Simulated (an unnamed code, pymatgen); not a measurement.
# Thermal motion in the pattern of ZnCr2

```cif
data_sample
_cell_length_a 5.78525
_cell_length_b 5.78525
_cell_length_c 4.67870
_cell_angle_alpha 90.0000
_cell_angle_beta 90.0000
_cell_angle_gamma 90.0000
_space_group_name_H-M_alt 'I4/mcm'
_space_group_IT_number 140
loop_
_space_group_symop_operation_xyz
  'x,y,z'
  '-x,-y,-z'
  '-y,x,z'
  'y,-x,-z'
  '-x,-y,z'
  'x,y,-z'
  'y,-x,z'
  '-y,x,-z'
  'x,-y,-z+1/2'
  '-x,y,z+1/2'
  '-y,-x,-z+1/2'
  'y,x,z+1/2'
  '-x,y,-z+1/2'
  'x,-y,z+1/2'
  'y,x,-z+1/2'
  '-y,-x,z+1/2'
  'x+1/2,y+1/2,z+1/2'
  '-x+1/2,-y+1/2,-z+1/2'
  '-y+1/2,x+1/2,z+1/2'
  'y+1/2,-x+1/2,-z+1/2'
  '-x+1/2,-y+1/2,z+1/2'
  'x+1/2,y+1/2,-z+1/2'
  'y+1/2,-x+1/2,z+1/2'
  '-y+1/2,x+1/2,-z+1/2'
  'x+1/2,-y+1/2,-z'
  '-x+1/2,y+1/2,z'
  '-y+1/2,-x+1/2,-z'
  'y+1/2,x+1/2,z'
  '-x+1/2,y+1/2,-z'
  'x+1/2,-y+1/2,z'
  'y+1/2,x+1/2,-z'
  '-y+1/2,-x+1/2,z'
loop_
_atom_site_label
_atom_site_type_symbol
_atom_site_fract_x
_atom_site_fract_y
_atom_site_fract_z
_atom_site_occupancy
  Zn1 Zn 0.000000 0.000000 0.250000 1
  Cr1 Cr 0.12302 0.37698 0.000000 1
```

The structure is made up (other elements in a known structure type) and was relaxed with DFT (PBE) in that symmetry; it need not be stable.

These are simulated lines (pymatgen; kinematic powder X-ray diffraction, neutral independent atoms without anomalous dispersion, Lorentz-polarisation factor of an unpolarised beam without monochromator).

Radiation: Cu Kα (mean) X-rays, λ = 1.54184 Å; lines of intensity 1 or more, those present in all columns. Columns: (0) no thermal factor; (1) isotropic B of 0.97 Å² (Zn) and 0.89 Å² (Cr); (2) isotropic B of 1.94 Å² (Zn) and 1.78 Å² (Cr); (3) larger B, to be found. The cell is held.

```
2θ (°)  hkl  s² (Å⁻²)  I (0)  I (1)  I (2)  I (3)
 21.73  110    0.0149    4.7    5.0    5.3    5.8
 30.91  200    0.0299   49.1   51.5   53.0   56.2
 38.48  002    0.0457    3.1    3.2    3.2    3.4
 39.81  211    0.0488   98.2  100.0  100.0  100.0
 44.28  220    0.0598   16.6   16.5   16.0   15.1
 44.62  112    0.0606  100.0   99.2   96.5   91.5
 49.84  310    0.0747   67.6   65.2   61.9   55.6
 50.15  202    0.0756   21.1   20.2   19.0   16.9
 60.09  222    0.1054   12.7   11.5   10.2    8.1
 61.05  321    0.1085   26.6   24.4   21.9   17.7
 70.50  213    0.1401   14.9   12.9   11.0    7.9
 73.16  420    0.1494    6.3    5.3    4.3    2.9
 77.61  402    0.1652   33.1   27.1   21.8   14.1
 81.75  332    0.1801   13.5   10.7    8.3    5.0
 82.46  004    0.1827    7.0    5.5    4.3    2.6
 85.61  510    0.1942   13.6   10.5    7.9    4.6
 85.84  422    0.1951    9.4    7.2    5.3    3.0
 87.16  323    0.1999    8.9    6.9    5.3    3.1
 90.62  204    0.2126    4.2    3.1    2.2    1.2
 94.83  521    0.2281    6.1    4.5    3.3    1.7
 97.84  440    0.2390    9.8    7.0    4.9    2.4
102.94  314    0.2574   18.2   12.5    8.4    3.8
```

**Question.** What mean B follows from the first and last columns?

ln(I/I₀) falls as −2B s², with s = sin θ/λ. The slope over the lines that keep I > 1.5 is -7.37 Å², so B ≈ 3.68 Å². The last column used isotropic B of 3.88 Å² (Zn) and 3.56 Å² (Cr); the stronger scatterers weigh most. In terms of ⟨u²⟩ = B/8π², that is 0.0467 Å².

Wall times in the study that this comes from, which may hold more runs than are used here (ZnCr2), all on 4 threads of Intel Xeon Platinum 8375C at 2.90GHz (Ice Lake), shared host:

| program | run | level | atoms | k-mesh | cutoff | runs | wall time |
| --- | --- | --- | --- | --- | --- | --- | --- |
| pymatgen | X-ray powder pattern | – | – | – | – | 4 | 1.4 to 1.5 s each |
| unnamed code | cell relaxation | PBE, spin-polarised | 6 | 7×7×7 | 420 eV | 1 | 50 s |

[Logs are printed without paths, hosts, clocks, repeated set-up lines and the standing remarks that a program may print on its own settings, such as how far it seeks lower states.]

[A formula made up here can match a known compound.]
